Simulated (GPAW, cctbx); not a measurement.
# Ag2OsBr6: deformation density and structure factors from DFT

Question: by how much does bonding change the X-ray structure factors of Ag2OsBr6, how firmly does DFT give the change, and what does a routine refinement make of it?

The start was made by putting kin elements into a known structure type; the compound need not exist, or be stable, in this form. All numbers below are calculated.

## 1. Find the equilibrium geometry

The density hangs on the geometry, so cell and atoms are relaxed first, with the symmetry held. The cutoff is set higher than for the density because stress converges slowly with plane waves.

Settings: GPAW 26.7.0, PBE, 570 eV, 3×3×3 k-points, Fermi–Dirac width 0.05 eV, BFGS to 0.03 eV/Å.

```text
cell
1.0
     0.000000000    5.002500000    5.002500000
     5.002500000    0.000000000    5.002500000
     5.002500000    5.002500000    0.000000000
Os Ag Br
1 2 6
Direct
0.000000000 0.000000000 0.000000000
0.750000000 0.750000000 0.750000000
0.250000000 0.250000000 0.250000000
0.755200000 0.755200000 0.244800000
0.244800000 0.244800000 0.755200000
0.755200000 0.244800000 0.755200000
0.244800000 0.755200000 0.755200000
0.244800000 0.755200000 0.244800000
0.755200000 0.244800000 0.244800000
```

```console
$ OMP_NUM_THREADS=1 mpirun -n 4 gpaw python run.py > gpaw.log
```

```text
BFGS:    0      -26.564072        0.236837
BFGS:    1      -26.568846        0.174839
BFGS:    2      -26.575065        0.018797
cell  7.0803 7.0803 7.0803  60.00 60.00 60.00
volume 250.976 A^3, largest force 0.001 eV/A, largest stress 0.11 GPa
```

After 2 steps the volume has changed by +0.2 % and the energy by -0.011 eV; the largest stress left is 0.11 GPa. It took 40 s on 4 cores of Arm Neoverse V2 (shared host), peak memory 1.3 GiB.

Relaxed structure: Fm-3m (no. 225), a = 10.0130 Å, b = 10.0130 Å, c = 10.0130 Å, α = 90.00°, β = 90.00°, γ = 90.00°.

```csv
atom,mult.,x,y,z
Os1,4,0,0,0
Ag1,8,1/4,1/4,3/4
Br1,24,0,0,0.7539
```

## 2. Density and charge transfer

X-rays see the whole electron density, so the PAW density is rebuilt with its core regions. Subtracting spherical free atoms from the same code cancels the cores and leaves the deformation density Δρ, the part due to bonding.

Settings: PBE, 450 eV, 3×3×3 k-points, Fermi–Dirac width 0.05 eV; primitive cell of 9 atoms.

```console
$ OMP_NUM_THREADS=1 mpirun -n 4 gpaw python run.py > gpaw.log
```

```text
|iter:   1|       0s |  -27.128440 | -0.10 |       |
|iter:   2|       1s |  -27.047651 | -1.83 | -1.43 |
|iter:   3|       2s |  -27.277111 | -1.13 | -1.47 |
...
|iter:   9|       7s |  -26.495847c| -6.28 | -4.07c|
|iter:  10|       8s |  -26.495847c| -7.33 | -4.72c|
|iter:  11|       9s |  -26.495847c| -7.57c| -5.16c|
```

```text
grid (70, 70, 70)  electrons 380.000  moved by bonding 1.512 e
deformation density beyond 0.5 A of the nuclei: max 0.309, min -0.506 e/A^3
atom        x       y       z   Voronoi charge  moment
Os1    0.0000  0.0000  0.0000      0.056       0.00
Ag2    0.7500  0.7500  0.7500      0.325       0.00
Ag3    0.2500  0.2500  0.2500      0.325       0.00
Br4    0.7539  0.7539  0.2461     -0.118       0.00
Br5    0.2461  0.2461  0.7539     -0.118       0.00
Br6    0.7539  0.2461  0.7539     -0.118       0.00
Br7    0.2461  0.7539  0.7539     -0.118       0.00
Br8    0.2461  0.7539  0.2461     -0.118       0.00
Br9    0.7539  0.2461  0.2461     -0.118       0.00
mean inner potential of superposed free atoms 13.614 V
total magnetic moment 0.000 muB
```

Deformation density in a plane through the shortest contact of the Os atom at the origin, in 0.01 e/Å³ (clipped at ±99); x from -1.6 to 4.1 Å, y from 2.4 down to -2.4 Å:

```text
  0   1   2  -1   .   .   2   2   1   0   0   0   0   0   1   3
  0   0   0  -5  -6  -7  -2   0   0   0   0   0   0   0   1   2
  0   0   1   4   6   5   3   0   0   0   0   0   1   0   0   0
  0   0   1   4   5   4   2   0   0   0   1   2   1   0   0   0
  2   2  -1  -3 -25 -12  -1   0   2   0   0   3   3   0  -1  -1
  5   5  -5   8   .   4  -3  -1   7  -1  -4   .   1  -2  -2  -1
  6   6 -22 -38   .   . -40  -5  10  -3   .   .   1  -5  -3  -1
  5   5  -6   9   .   3  -3   0   7  -1  -4   .   1  -2  -2  -1
  2   1  -1  -3 -26 -12  -1   0   2   0   0   3   3   0  -1  -1
  0   0   1   4   5   5   2   0   0   0   1   2   1   0   0   0
  0   0   1   4   6   5   3   0   0   0   0   0   1   0   0   0
  0   0   0  -5  -6  -7  -2   0   0   0   0   0   0   0   1   2
  0   1   2   0   .   .   2   2   1   0   0   0   0   0   1   3
```

Atoms in or within 0.15 Å of the plane: Os (0.0, 0.0), Br (2.5, 0.0) Å. Dots mark points within about 0.45 Å of a nucleus; large values next to them are atomic features.

Br gains most (-0.12 e) and Ag loses most (+0.33 e), as electronegativity suggests. Such charges fall far short of formal ones, since overlapping free atoms already put density on their neighbours. Along the shortest contact from the Os atom at the map's origin, Os–Br at 2.46 Å, Δρ is +0.06 e/Å³ at the midpoint and highest, +0.10, 1.42 Å from Os (points within 0.5 Å of a nucleus left out): little sits at the middle, as in a polar contact, whose build-up shifts to the more electronegative atom. Point values carry grid noise of about 0.01 e/Å³. The run needed 11 iterations, 16 s.

## 3. Structure factors

The Fourier components of Δρ, added to those of the free atoms, give the static X-ray structure factors; the Mott–Bethe relation turns them into the Fourier components V of the potential that fast electrons feel.

```text
static structure factors of the conventional cell: F in electrons, V (Mott-Bethe) in volts
   h  k  l      d  |F| table  |F| free   |F| DFT   change   |V| free  |V| DFT  change %
   1  1  1  5.7810   310.536   310.446   310.843    0.397     2.149    2.088     -2.8
   0  2  0  5.0065   195.762   195.657   197.088    1.430     1.451    1.287    -11.3
   0  2  2  3.5401   364.913   364.456   362.724   -1.731     2.072    2.171      4.8
   1  3  1  3.0190   261.770   261.699   262.004    0.305     1.476    1.464     -0.9
   2  2  2  2.8905   747.982   747.966   748.728    0.762     6.219    6.190     -0.5
   0  4  0  2.5032  1227.403  1227.150  1227.391    0.241     8.340    8.333     -0.1
   1  3  3  2.2971   225.291   225.056   224.606   -0.451     1.078    1.089      1.0
   0  4  2  2.2390   169.010   169.465   169.155   -0.310     0.859    0.866      0.8
   2  4  2  2.0439   320.311   319.407   320.197    0.790     1.524    1.509     -1.0
   3  3  3  1.9270   195.020   194.636   193.891   -0.745     0.811    0.823      1.6
   1  5  1  1.9270   274.065   273.687   273.229   -0.458     1.325    1.332      0.6
   0  4  4  1.7701  1085.193  1084.233  1084.037   -0.196     6.195    6.198      0.0
   1  5  3  1.6925   243.508   243.064   242.615   -0.448     1.065    1.070      0.6
   2  4  4  1.6688   158.246   157.961   157.291   -0.670     0.607    0.615      1.4
```

The largest X-ray change is -1.73 e on 022, 0.5 % of |F|. For electrons V goes as (Z − F)/g², so a change of F counts against Z − F, which is small at low angle and wherever the atoms' terms cancel: |V| of 020 moves by -11.3 % (1.45 to 1.29 V) against +0.7 % in |F|. The last three rows still change by up to 0.67 e; the table stops while the angles are still low. The tabulated Hartree–Fock atoms differ from the free DFT atoms by up to 0.96 e, so the choice of reference atom matters too.

## 4. Which functional?

The same geometry is run with other functionals, to see whether the bonding signal is larger than the spread between approximations. Free atoms are LDA for LDA and PBE otherwise. Any other changed setting is in the row's label.

```
   run  ΔF 022 (e)  ΔF 020 (e)  ΔF 242 (e)  q(Br) (e)  moved (e)  time
   PBE      -1.731      +1.430      +0.790     -0.118      1.512  16 s
   LDA      -1.618      +1.205      +0.624     -0.103      1.386  14 s
revPBE      -1.752      +1.535      +0.933     -0.125      1.626  16 s
```

At the base's settings ΔF(022) spans -1.752 to -1.618 e, a spread of 8 % of the PBE value; over the three listed reflections the spread is at most 39 %, so the sign holds and the size hangs on the functional. Times are from shared hosts.

## 5. What a spherical-atom refinement makes of it

Routine crystallography fits spherical atoms. To see the bias, intensities are simulated from tabulated atoms plus the DFT change ΔF, so that bonding alone can misfit (16360 reflections of the full sphere, merged to the counts below, to 0.4 Å, 1.5 % proportional noise plus counting noise, assumed isotropic U as listed, Δρ smeared by the mean U) and refined with cctbx over different ranges.

| range | data | R1 | GooF | U Os1 (true 0.0033) | U Ag1 (true 0.004) | U Br1 (true 0.0045) | largest shift (Å) | Δρ max, min (e/Å³) |
| --- | --- | --- | --- | --- | --- | --- | --- | --- |
| all data | 469 | 0.0030 | 0.98 | 0.0033 | 0.0040 | 0.0045 | 0.0000 | 0.69, -0.60 |
| low resolution, d > 0.84 | 69 | 0.0022 | 1.05 | 0.0033 | 0.0040 | 0.0045 | 0.0000 | 0.19, -0.14 |
| high order, d < 0.75 | 379 | 0.0035 | 0.97 | 0.0033 | 0.0040 | 0.0045 | 0.0000 | 0.75, -0.44 |
| occupancies free, d > 0.7 | 110 | 0.0024 | 1.11 | 0.0033 | 0.0040 | 0.0045 | 0.0001 | 0.24, -0.25 |

With all data GooF is 0.98, so at this noise the bonding hardly shows; the top residual peak lies 2.54 Å from Br and 2.54 Å from Br. No U is off by more than 3 s.u. at low resolution. With Os1 held at 1 and the scale free, the other occupancies refine to Ag1 1.001(0.001) and Br1 1.000(0.001), within three s.u. of full.

## 6. Answer

Bonding moves 1.51 e in the primitive cell of Ag2OsBr6 and changes the structure factors of the conventional cell in the table above by at most 1.73 e (022, 0.5 %), and among reflections above 2 % of the strongest by up to 0.7 % (020). The shortest bond, Os–Br, has Δρ = +0.06 e/Å³ at its midpoint, low for a shared bond; with the charge transfer this is a polar contact. At the base's settings ΔF(022) spans -1.752 to -1.618 e, a spread of 8 % of the PBE value; over the three listed reflections the spread is at most 39 %, so the sign holds and the size hangs on the functional. With all data GooF is 0.98, so at this noise the bonding hardly shows. Limits: static density, frozen cores, no spin–orbit coupling.

[Outputs are excerpts: Python notices, other lines and further rows are left out; steps that failed or that the build refused (PBEsol, TPSS) are not shown.]

[Logs are printed without paths, hosts, clocks, repeated set-up lines and the standing remarks that a program may print on its own settings, such as how far it seeks lower states.]
